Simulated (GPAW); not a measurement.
# InCl3 monolayer: dipole along the normal against field, fitted and tested on a withheld row

System: InCl3 monolayer, 6 Cl and 2 In in the cell. Cell as run: a = 6.564, b = 6.564, c = 16.925 Å, angles 90.0, 90.0, 120.0°, 8 atoms. From the study “Screening of a field by InCl3 monolayer”.

Method: GPAW, PAW setups; layer in a repeated cell with vacuum, relaxation of atoms and in-plane cell; induced dipole against applied field (GPAW 26.7.0). Settings shared by all rows: cutoff 400 eV. The levels nearest the Fermi level on the mesh lie 3.80 eV apart, so the slab is gapped there: the smearing puts the Fermi level inside the gap, and from either face the ionisation energy is the work function plus 2.0 eV. Both are Kohn-Sham levels on the mesh, and semilocal gaps are too small, so the affinity tends to come out too large and the ionisation energy too small. The layer's cell and atoms come from the relaxation; spin-orbit coupling and temperature are left out.

Computed values, one withheld:

```
field (V/Å)  dipole along the normal (e·Å)
       -0.2                        -0.1642
       -0.1                        -0.0821
      -0.05                        -0.0410
          0                         0.0015
       0.05                         0.0410
        0.1                         0.0821
        0.2                         0.1642
        0.3                              ?
```

Q: What dipole along the normal should the row at field = 0.3 V/Å hold? Fit a suitable law to the other rows.

**Law.** In a weak field the induced dipole is proportional to the field, so the points should lie on a straight line whose intercept is the permanent dipole. In symbols, p = c0 + c1 F, with dipole along the normal in e·Å.

**Fit.** Least squares on 7 rows: the means are -3.9651e-18 for F and 2.1429e-4 for the value; the sums about the means are Sxx = 0.105 and Sxy = 0.0862. So c1 = Sxy/Sxx = 0.820952 and c0 = 2.1429e-4 − c1 × (-3.9651e-18) = 2.1429e-4.

```
field (V/Å)  computed       fit  computed − fit
       -0.2   -0.1642  -0.16398        -0.00022
       -0.1   -0.0821  -0.08188        -0.00022
      -0.05   -0.0410  -0.04083        -0.00017
          0    0.0015   0.00021         0.00129
       0.05    0.0410   0.04126        -0.00026
        0.1    0.0821   0.08231        -0.00021
        0.2    0.1642   0.16440        -0.00020
```

The slope, 0.821 e Å²/V, is the response of the cell; times 14.40 eV Å it is a polarisability volume α of 11.8 Å³. Over the cell's area of 37.31 Å², 4πα/A = 3.98 Å, which in a slab model is d (1 − 1/ε).

**Prediction.** At field = 0.3 V/Å the law predicts 0.24650 e·Å. The computed value is 0.2463 e·Å, 0.00020 below the prediction (0.1 % of it). The row lies beyond the fitted rows, so this is an extrapolation. The miss is smaller than the rms residual of the fit, 0.00053.

Measured cost of this study's runs, whether or not they are used above (GPAW, whole script, PBE, InCl3, 8 atoms, k-mesh 6×6, cutoff 400 eV): 8 runs, 74 s to 3.1 min each, on 1 thread of Arm Neoverse V2, shared host.

[Logs are printed without paths, hosts, clocks, repeated set-up lines and the standing remarks that a program may print on its own settings, such as how far it seeks lower states.]

[Hosts, paths, dates, database ids (printed as entryN), source tags and the programs' standing remarks are cut or masked in the printed files.]
